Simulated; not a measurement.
# AlN/LiF: band offsets and transmission through a thin layer, part 2 of 3

Is the second crystal in AlN/LiF a barrier for electrons, for holes, or both? The lead is AlN rock salt(001) and the layer set into it LiF rock salt(001), on a common net of side 2.878 Å (+0.0 % and +0.0 % against typed lattice constants near PBE's). Layer spacings come from each crystal relaxed along the normal on that net, and the joins take the mean spacing. The first steps treat the bulk crystals alone. r2SCAN has lattice constants of its own, so the true strain differs.

r2SCAN DFT, plane waves, PAW files (the session's first sound run).

So far, slowest decay in the lead, at its filling level (Å⁻¹): step 6 (transmission through the layer, stack AlN 9 / LiF 2 …) 0.365.

The structure was built from a prototype and need not be the compound's stable phase.

## (7) T(E) of the stack, stack AlN 9 / LiF 4, barrier thickness 7.9 Å

System of this step: AlN (9) / LiF (4). The cell holds 26 atoms: 9 N, 9 Al, 4 F and 4 Li. Cell: a = 2.878 Å, b = 2.878 Å, c = 26.017 Å, α = 86.8°, β = 86.8°, γ = 90.0°. Regions: 0: AlN, 18 atoms (9 N and 9 Al); 1: LiF, 8 atoms (4 F and 4 Li). The structure's axis is c.

A thicker layer on the same net, with the same lead.

Input file input.yaml:

```yaml
crystal:
  lattice:
    - [2.878, 0.0, 0.0]
    - [0.0, 2.878, 0.0]
    - [1.439, 1.439, 25.9374222023]
  atoms:
    - { symbol: "N", position: [0.0, 0.0, 0.0] }
    - { symbol: Al, position: [0.5, 0.5, 0.0] }
    - { symbol: "N", position: [0.4613185872, 0.4613185872, 0.0773628255] }
    - { symbol: Al, position: [-0.0386814128, -0.0386814128, 0.0773628255] }
    - { symbol: "N", position: [-0.0773628255, -0.0773628255, 0.154725651] }
    - { symbol: Al, position: [0.4226371745, 0.4226371745, 0.154725651] }
    - { symbol: "N", position: [0.3839557617, 0.3839557617, 0.2320884765] }
    - { symbol: Al, position: [-0.1160442383, -0.1160442383, 0.2320884765] }
    - { symbol: "N", position: [-0.154725651, -0.154725651, 0.3094513021] }
    - { symbol: Al, position: [0.345274349, 0.345274349, 0.3094513021] }
    - { symbol: "N", position: [0.3065929362, 0.3065929362, 0.3868141276] }
    - { symbol: Al, position: [-0.1934070638, -0.1934070638, 0.3868141276] }
    - { symbol: "N", position: [-0.2320884765, -0.2320884765, 0.4641769531] }
    - { symbol: Al, position: [0.2679115235, 0.2679115235, 0.4641769531] }
    - { symbol: "N", position: [0.2292301107, 0.2292301107, 0.5415397786] }
    - { symbol: Al, position: [-0.2707698893, -0.2707698893, 0.5415397786] }
    - { symbol: "N", position: [-0.3094513021, -0.3094513021, 0.6189026041] }
    - { symbol: Al, position: [0.1905486979, 0.1905486979, 0.6189026041] }
    - { symbol: F, position: [0.1522245809, 0.1522245809, 0.6955508382] }
    - { symbol: Li, position: [-0.3477754191, -0.3477754191, 0.6955508382] }
    - { symbol: F, position: [-0.3857422404, -0.3857422404, 0.7714844808] }
    - { symbol: Li, position: [0.1142577596, 0.1142577596, 0.7714844808] }
    - { symbol: F, position: [0.0762909383, 0.0762909383, 0.8474181234] }
    - { symbol: Li, position: [-0.4237090617, -0.4237090617, 0.8474181234] }
    - { symbol: F, position: [-0.461675883, -0.461675883, 0.9233517659] }
    - { symbol: Li, position: [0.038324117, 0.038324117, 0.9233517659] }
kpoints:
  mp_grid: { grid: [8, 8, 1] }
scf:
  occupations: { method: fixed }
  max_iter: 120
hamiltonian:
  xc: r2scan
output:
  eigenvalues: true
  transmission:
    leads: [[8, 10]]
    kpoints: [[0.0, 0.0]]
    e_range: [-1.5, 7.3]
    de: 0.11
  write_potential: true
  write_density: true
  volumetric_format: npy
  elf: true
```

Run with:

```bash
$ dft run input.yaml --threads 4 --pin off --max-ram 10240MiB --backend cpu --events-out ev --progress --plain --runs-dir out
```

Elapsed: 20 s, on 4 threads of Arm Neoverse V2, shared host; peak memory 1.4 GiB; 77 s of CPU time.

Numbers from this step:

```
free energy       : -12425.7316 eV
Fermi energy      : 9.609 eV
gap on the k-mesh : 4.207 eV
```

One spin. The transmission, mean over the listed wavevectors by energy, zero at the highest filled level on the SCF mesh:

```csv
energy (eV),"transmission, mean over the listed wavevectors"
-1.5000,9.2e-7
-1.2800,1.0e-6
-0.9500,1.1e-6
-0.7300,1.1e-6
-0.5100,1.0e-6
-0.2900,7.3e-7
0.0400,4.4e-14
0.2600,0
0.4800,0
0.7000,0
1.0300,0
1.2500,0
1.4700,0
1.8000,0
2.0200,0
2.2400,0
2.4600,0
2.7900,0
3.0100,0
3.2300,0
3.4500,0
3.7800,0
4.0000,0
4.2200,0
4.5500,0
4.7700,0
4.9900,0
5.2100,0
5.5400,0.0139
5.7600,0.0375
5.9800,0.180
6.2000,0.860
6.5300,0.506
6.7500,0.891
6.9700,0.992
7.3000,0.701
```

Valence density in the ca plane at fractional y = 0.038, with atoms of N and F and Li within 0.2 Å of it. It is the smooth field of the valence electrons, not physical close to the nuclei.

Ten even steps from '0' (0.1 e/Å³) to '9' (3.5 e/Å³), each cell a mean:
```
95200000126852000000135310000000121000010000
42100000014531000000134310000000121100000000
10000000001210000000012210000000121000000000
00000000000000000000001000011000011000110000
00000000000000001100000000112100000001221000
21000000000100001100000000122100000001353100
63100000012210000000001000011100000001343100
96200000025741000000122100001000010001221000
```
Columns run along c (16.0 Å, from fractional 0.00 to 0.61 of the cell), rows up along a (2.9 Å). Atoms in or near the plane, at fractional coordinates: N at (0.00, 0.00).

Electrostatic potential energy in the ca plane at fractional y = 0.038, with atoms of N and F and Li within 0.2 Å of it. With pseudopotentials it is smooth inside the atoms' cores, unlike the true potential.

Values in eV, 5 rows by 16 columns, each cell a mean:
```
-6 -2 -3 -2 -8 -2 -4  4 -4  2 -4  9  8  8  4  9
10  5  2  9  6  3 -1  8  5  4 -2  9  8  7  2 10
10 10 10  9  8 10  9  7  3  9  7  6  1  9  6  7
 7  5  3 10  9  9  9  7  2 10  7  3 -5  6 -6  1
-8 -2 -3  2 -2  1 -2  8  6  7  5  7  1  9  3  3
```
Columns run along c (16.0 Å, from fractional 0.00 to 0.61 of the cell; values clipped at the 3rd and 97th percentile), rows up along a (2.9 Å). Atoms in or near the plane, at fractional coordinates: N at (0.00, 0.00).

ELF in the ca plane at fractional y = 0.038, with atoms of N and F and Li within 0.2 Å of it. It is the smooth field of the valence electrons, not physical close to the nuclei.

Ten even steps from '0' (0.01) to '9' (0.83), each cell a mean:
```
59960002798689610015899984122225898523686224
99731001589998410014899984100126898631222125
75311331258985225522699963255324898621332125
21002332124542147742268732588633687424786324
43112332112211147752123213699842243237998522
87411332136652147752123213799852000158999841
89841011479985236632378632699742232148999840
28970001799898411213699962378523687326998622
```
Columns run along c (16.0 Å, from fractional 0.00 to 0.61 of the cell), rows up along a (2.9 Å). Atoms in or near the plane, at fractional coordinates: N at (0.00, 0.00).

At the listed wavevectors the lead's channels close after +0.04 eV and open again at +5.43 eV (grid energies). At +5.63 eV, 0.2 eV over the upper of these grid energies, the mean transmission is 0.021, and at -0.16 eV it is 4.5e-7. In the worse lead the potential repeats within 0.1 meV, which the program lets pass.

## (8) Transmission through the layer, stack AlN 9 / LiF 6, barrier thickness 11.84 Å

System of this step: AlN (9) / LiF (6). The cell holds 30 atoms: 9 N, 9 Al, 6 F and 6 Li. Cell: a = 2.878 Å, b = 2.878 Å, c = 29.946 Å, α = 87.2°, β = 87.2°, γ = 90.0°. Regions: 0: AlN, 18 atoms (9 N and 9 Al); 1: LiF, 12 atoms (6 F and 6 Li). The structure's axis is c.

Input file input.yaml:

```yaml
crystal:
  lattice:
    - [2.878, 0.0, 0.0]
    - [0.0, 2.878, 0.0]
    - [1.439, 1.439, 29.876468097]
  atoms:
    - { symbol: "N", position: [0.0, 0.0, 0.0] }
    - { symbol: Al, position: [0.5, 0.5, 0.0] }
    - { symbol: "N", position: [0.466418516, 0.466418516, 0.0671629679] }
    - { symbol: Al, position: [-0.033581484, -0.033581484, 0.0671629679] }
    - { symbol: "N", position: [-0.0671629679, -0.0671629679, 0.1343259358] }
    - { symbol: Al, position: [0.4328370321, 0.4328370321, 0.1343259358] }
    - { symbol: "N", position: [0.3992555481, 0.3992555481, 0.2014889037] }
    - { symbol: Al, position: [-0.1007444519, -0.1007444519, 0.2014889037] }
    - { symbol: "N", position: [-0.1343259358, -0.1343259358, 0.2686518716] }
    - { symbol: Al, position: [0.3656740642, 0.3656740642, 0.2686518716] }
    - { symbol: "N", position: [0.3320925802, 0.3320925802, 0.3358148396] }
    - { symbol: Al, position: [-0.1679074198, -0.1679074198, 0.3358148396] }
    - { symbol: "N", position: [-0.2014889037, -0.2014889037, 0.4029778075] }
    - { symbol: Al, position: [0.2985110963, 0.2985110963, 0.4029778075] }
    - { symbol: "N", position: [0.2649296123, 0.2649296123, 0.4701407754] }
    - { symbol: Al, position: [-0.2350703877, -0.2350703877, 0.4701407754] }
    - { symbol: "N", position: [-0.2686518716, -0.2686518716, 0.5373037433] }
    - { symbol: Al, position: [0.2313481284, 0.2313481284, 0.5373037433] }
    - { symbol: F, position: [0.1980768327, 0.1980768327, 0.6038463346] }
    - { symbol: Li, position: [-0.3019231673, -0.3019231673, 0.6038463346] }
    - { symbol: F, position: [-0.3348842747, -0.3348842747, 0.6697685494] }
    - { symbol: Li, position: [0.1651157253, 0.1651157253, 0.6697685494] }
    - { symbol: F, position: [0.1321546179, 0.1321546179, 0.7356907642] }
    - { symbol: Li, position: [-0.3678453821, -0.3678453821, 0.7356907642] }
    - { symbol: F, position: [-0.4008064895, -0.4008064895, 0.801612979] }
    - { symbol: Li, position: [0.0991935105, 0.0991935105, 0.801612979] }
    - { symbol: F, position: [0.0662324031, 0.0662324031, 0.8675351938] }
    - { symbol: Li, position: [-0.4337675969, -0.4337675969, 0.8675351938] }
    - { symbol: F, position: [-0.4667287043, -0.4667287043, 0.9334574086] }
    - { symbol: Li, position: [0.0332712957, 0.0332712957, 0.9334574086] }
kpoints:
  mp_grid: { grid: [8, 8, 1] }
scf:
  occupations: { method: fixed }
  max_iter: 120
hamiltonian:
  xc: r2scan
output:
  eigenvalues: true
  transmission:
    leads: [[8, 10]]
    kpoints: [[0.0, 0.0]]
    e_range: [-1.5, 7.3]
    de: 0.11
  write_potential: true
  write_density: true
  volumetric_format: npy
```

Elapsed: 28 s, on 4 threads; peak memory 1.7 GiB.

At the listed wavevectors the lead's channels close after +0.04 eV and open again at +5.43 eV (grid energies). At +5.63 eV, 0.2 eV over the upper of these grid energies, the mean transmission is 0.042, and at -0.16 eV it is 3.9e-10. In the worse lead the potential repeats within 0.1 meV, which the program lets pass.

## (9) T(E) of the stack, stack AlN 9 / LiF 8, barrier thickness 15.77 Å

System of this step: AlN (9) / LiF (8). The cell holds 34 atoms: 9 N, 9 Al, 8 F and 8 Li. Cell: a = 2.878 Å, b = 2.878 Å, c = 33.877 Å, α = 87.6°, β = 87.6°, γ = 90.0°. Regions: 0: AlN, 18 atoms (9 N and 9 Al); 1: LiF, 16 atoms (8 F and 8 Li). The structure's axis is c.

Input file input.yaml:

```yaml
crystal:
  lattice:
    - [2.878, 0.0, 0.0]
    - [0.0, 2.878, 0.0]
    - [1.439, 1.439, 33.8155139917]
  atoms:
    - { symbol: "N", position: [0.0, 0.0, 0.0] }
    - { symbol: Al, position: [0.5, 0.5, 0.0] }
    - { symbol: "N", position: [0.4703303006, 0.4703303006, 0.0593393987] }
    - { symbol: Al, position: [-0.0296696994, -0.0296696994, 0.0593393987] }
    - { symbol: "N", position: [-0.0593393987, -0.0593393987, 0.1186787975] }
    - { symbol: Al, position: [0.4406606013, 0.4406606013, 0.1186787975] }
    - { symbol: "N", position: [0.4109909019, 0.4109909019, 0.1780181962] }
    - { symbol: Al, position: [-0.0890090981, -0.0890090981, 0.1780181962] }
    - { symbol: "N", position: [-0.1186787975, -0.1186787975, 0.2373575949] }
    - { symbol: Al, position: [0.3813212025, 0.3813212025, 0.2373575949] }
    - { symbol: "N", position: [0.3516515032, 0.3516515032, 0.2966969937] }
    - { symbol: Al, position: [-0.1483484968, -0.1483484968, 0.2966969937] }
    - { symbol: "N", position: [-0.1780181962, -0.1780181962, 0.3560363924] }
    - { symbol: Al, position: [0.3219818038, 0.3219818038, 0.3560363924] }
    - { symbol: "N", position: [0.2923121044, 0.2923121044, 0.4153757911] }
    - { symbol: Al, position: [-0.2076878956, -0.2076878956, 0.4153757911] }
    - { symbol: "N", position: [-0.2373575949, -0.2373575949, 0.4747151899] }
    - { symbol: Al, position: [0.2626424051, 0.2626424051, 0.4747151899] }
    - { symbol: F, position: [0.2332467613, 0.2332467613, 0.5335064774] }
    - { symbol: Li, position: [-0.2667532387, -0.2667532387, 0.5335064774] }
    - { symbol: F, position: [-0.2958748269, -0.2958748269, 0.5917496539] }
    - { symbol: Li, position: [0.2041251731, 0.2041251731, 0.5917496539] }
    - { symbol: F, position: [0.1750035849, 0.1750035849, 0.6499928303] }
    - { symbol: Li, position: [-0.3249964151, -0.3249964151, 0.6499928303] }
    - { symbol: F, position: [-0.3541180034, -0.3541180034, 0.7082360067] }
    - { symbol: Li, position: [0.1458819966, 0.1458819966, 0.7082360067] }
    - { symbol: F, position: [0.1167604084, 0.1167604084, 0.7664791831] }
    - { symbol: Li, position: [-0.3832395916, -0.3832395916, 0.7664791831] }
    - { symbol: F, position: [-0.4123611798, -0.4123611798, 0.8247223596] }
    - { symbol: Li, position: [0.0876388202, 0.0876388202, 0.8247223596] }
    - { symbol: F, position: [0.058517232, 0.058517232, 0.882965536] }
    - { symbol: Li, position: [-0.441482768, -0.441482768, 0.882965536] }
    - { symbol: F, position: [-0.4706043562, -0.4706043562, 0.9412087124] }
    - { symbol: Li, position: [0.0293956438, 0.0293956438, 0.9412087124] }
kpoints:
  mp_grid: { grid: [8, 8, 1] }
scf:
  occupations: { method: fixed }
  max_iter: 120
hamiltonian:
  xc: r2scan
output:
  eigenvalues: true
  dos: { projected: true, e_range: [-5, 7], de: 0.05 }
  transmission:
    leads: [[8, 10]]
    kpoints: [[0.0, 0.0]]
    e_range: [-1.5, 7.3]
    de: 0.11
  write_potential: true
  write_density: true
  volumetric_format: npy
checkpoint:
  write: b8.run
  compress: false
  write_wavefunctions: false
```

The job ended after 34 s (4 threads; peak memory 2 GiB).

At the listed wavevectors the lead's channels close after +0.04 eV and open again at +5.43 eV (grid energies). At +5.63 eV, 0.2 eV over the upper of these grid energies, the mean transmission is 0.17, and at -0.16 eV it is 3.3e-13. In the worse lead the potential repeats within 0.1 meV, which the program lets pass.

## (10) Comparing the runs

Times are for 4 threads of Arm Neoverse V2, shared host. The runs compared:

```csv
no.,barrier thickness (Å),potential step in the lower lead (meV),time,memory (GiB)
1,3.96,0.1,14 s,1.1
2,7.9,0.1,20 s,1.4
3,11.84,0.1,28 s,1.7
4,15.77,0.1,34 s,2.0
```

The runs together. Table of transmission, mean over the listed wavevectors by energy, zero at the highest filled level on the SCF mesh:

```csv
energy (eV),3.96,7.9,11.84,15.77
-1.500,0.00329,9.2e-7,2.8e-10,8.9e-14
-0.950,0.00271,1.1e-6,5.1e-10,2.4e-13
-0.510,0.00175,1.0e-6,6.6e-10,4.3e-13
0.040,4.0e-6,4.4e-14,0,0
0.480,0,0,0,0
1.030,0,0,0,0
1.470,0,0,0,0
2.020,0,0,0,0
2.460,0,0,0,0
3.010,0,0,0,0
3.450,0,0,0,0
4.000,0,0,0,0
4.550,0,0,0,0
4.990,0,0,0,0
5.540,0.00786,0.0139,0.0593,0.287
5.980,0.242,0.180,0.131,0.106
6.200,0.824,0.860,0.922,0.969
6.530,0.480,0.506,0.557,0.632
6.750,0.768,0.891,0.990,0.975
6.970,0.936,0.992,0.840,0.681
```

## (11) Aligning the bands

This step: Band offsets by the line-up of averaged potentials, r2SCAN DFT, plane waves, PAW files.

The middles of both crystals in the thickest stack are taken as bulk-like. The averaged potential there ties each bulk run's band edges to one scale.

Input file align.yaml:

```yaml
offset:
  left: { bulk: { run: AlN.run }, window: [6.512, 10.525], period: 2.0066 }
  right: { bulk: { run: LiF.run }, window: [23.466, 27.405], period: 1.9695 }
  interface: { run: b8.run, axis: 3 }
```

Run with:

```bash
$ dft align-bands align.yaml -- --threads 4 --pin off
```

Wall time 0.07 s (4 threads).

This step gave:

```
valence-band offset                            : -6.372 eV
conduction-band offset                         : -1.633 eV
line-up of the mean potentials                 : 1.732 eV
climb of the potential across the left window  : 2.22e-5 eV
climb of the potential across the right window : 2.99e-4 eV
```

The valence offset is -6.37 eV. Inside the windows the averaged potential varies by 4.0e-4 eV at most, within the program's limit of 0.03 eV. By hand: the valence edge lies +6.769 eV from the mean potential in the first crystal and -1.335 eV in the second, and the means differ by +1.732 eV across the join, so the offset is (-1.335) − (+6.769) + (+1.732) = -6.372 eV.

## (12) The alignment as a diagram

This step: Band alignment, r2SCAN DFT, plane waves, PAW files.

No new run: the edges on one scale.

The band alignment (eV, zero at the valence edge of the left side):

```
              conduction bottom  valence top
AlN (r2SCAN)               5.30         0.00
LiF (r2SCAN)               3.67        -6.37
```

## (13) Relaxation

This step: r2SCAN DFT, plane waves, PAW files.

The stack is relaxed at a fixed cell, since the spacings at the joins were only estimated. The total length stays as laid. The atoms in the middle of the lead are held.

input.yaml, as its differences from that of step 9:

```diff
@@ -47,16 +47,7 @@
   xc: r2scan
+relax:
+  f_tol: 0.03
+  max_steps: 40
+  constraints: [{ sites: [2, 3, 4, 5, 6, 7, 8, 9, 10, 11, 12, 13, 14, 15] }]
 output:
-  eigenvalues: true
-  dos: { projected: true, e_range: [-5, 7], de: 0.05 }
-  transmission:
-    leads: [[8, 10]]
-    kpoints: [[0.0, 0.0]]
-    e_range: [-1.5, 7.3]
-    de: 0.11
-  write_potential: true
-  write_density: true
-  volumetric_format: npy
-checkpoint:
-  write: b8.run
-  compress: false
-  write_wavefunctions: false
+  forces: true
```

Run with:

```bash
$ dft run input.yaml --threads 4 --pin off --max-ram 10240MiB --backend cpu --events-out ev --progress --plain --runs-dir out
```

It took 88 s on 4 threads; peak memory 2 GiB; 5.8 min of CPU time.

The steps of the relaxation:

```
step  energy less that of the first step (eV)  largest force component (eV/Å)
   1                                   0.0000                          1.1015
   2                                  -0.0425                          0.5834
   3                                  -0.0734                          0.1042
   4                                  -0.0767                          0.1098
   5                                  -0.0783                          0.0549
   6                                  -0.0786                          0.0010
```

The atoms that moved most (Å):

```
atom     dx     dy      dz  length
 F19  0.000  0.000   0.073   0.073
 F33  0.000  0.000  -0.073   0.073
Li32  0.000  0.000  -0.058   0.058
Li22  0.000  0.000   0.058   0.058
 F31  0.000  0.000  -0.051   0.051
 F21  0.000  0.000   0.051   0.051
Li20  0.000  0.000   0.041   0.041
Li34  0.000  0.000  -0.041   0.041
```

Final coordinates:

```cif
data_structure
_symmetry_space_group_name_H-M 'P 1'
_symmetry_Int_Tables_number 1
_cell_length_a 2.8780
_cell_length_b 2.8780
_cell_length_c 33.8767
_cell_angle_alpha 87.565
_cell_angle_beta 87.565
_cell_angle_gamma 90.000
_cell_volume 280.09
loop_
_atom_site_label
_atom_site_type_symbol
_atom_site_fract_x
_atom_site_fract_y
_atom_site_fract_z
_atom_site_occupancy
N1 N 0.00017 0.00017 0.99967 1
Al2 Al 0.49955 0.49955 0.00090 1
N3 N 0.47033 0.47033 0.05934 1
Al4 Al 0.97033 0.97033 0.05934 1
N5 N 0.94066 0.94066 0.11868 1
Al6 Al 0.44066 0.44066 0.11868 1
N7 N 0.41099 0.41099 0.17802 1
Al8 Al 0.91099 0.91099 0.17802 1
N9 N 0.88132 0.88132 0.23736 1
Al10 Al 0.38132 0.38132 0.23736 1
N11 N 0.35165 0.35165 0.29670 1
Al12 Al 0.85165 0.85165 0.29670 1
N13 N 0.82198 0.82198 0.35604 1
Al14 Al 0.32198 0.32198 0.35604 1
N15 N 0.29231 0.29231 0.41538 1
Al16 Al 0.79231 0.79231 0.41538 1
N17 N 0.76247 0.76247 0.47505 1
Al18 Al 0.26309 0.26309 0.47381 1
F19 F 0.23216 0.23216 0.53567 1
Li20 Li 0.73264 0.73264 0.53473 1
F21 F 0.70338 0.70338 0.59325 1
Li22 Li 0.20327 0.20327 0.59347 1
F23 F 0.17453 0.17453 0.65095 1
Li24 Li 0.67455 0.67455 0.65090 1
F25 F 0.64573 0.64573 0.70854 1
Li26 Li 0.14572 0.14572 0.70855 1
F27 F 0.11691 0.11691 0.76617 1
Li28 Li 0.61692 0.61692 0.76616 1
F29 F 0.58811 0.58811 0.82377 1
Li30 Li 0.08809 0.08809 0.82381 1
F31 F 0.05927 0.05927 0.88147 1
Li32 Li 0.55938 0.55938 0.88125 1
F33 F 0.53048 0.53048 0.93905 1
Li34 Li 0.03001 0.03001 0.93999 1
```

This step gave:

```yaml
free_energy: -16499.1150 eV
fermi_energy: 8.408 eV
```

The largest force component on a free atom ends at 9.9e-4 eV/Å.

(Continued in part 3 of 3.)

[Logs are printed without paths, hosts, clocks, repeated set-up lines and the standing remarks that a program may print on its own settings, such as how far it seeks lower states.]

[Hosts, paths, dates, database ids (printed as entryN), source tags and the programs' standing remarks are cut or masked in the printed files.]
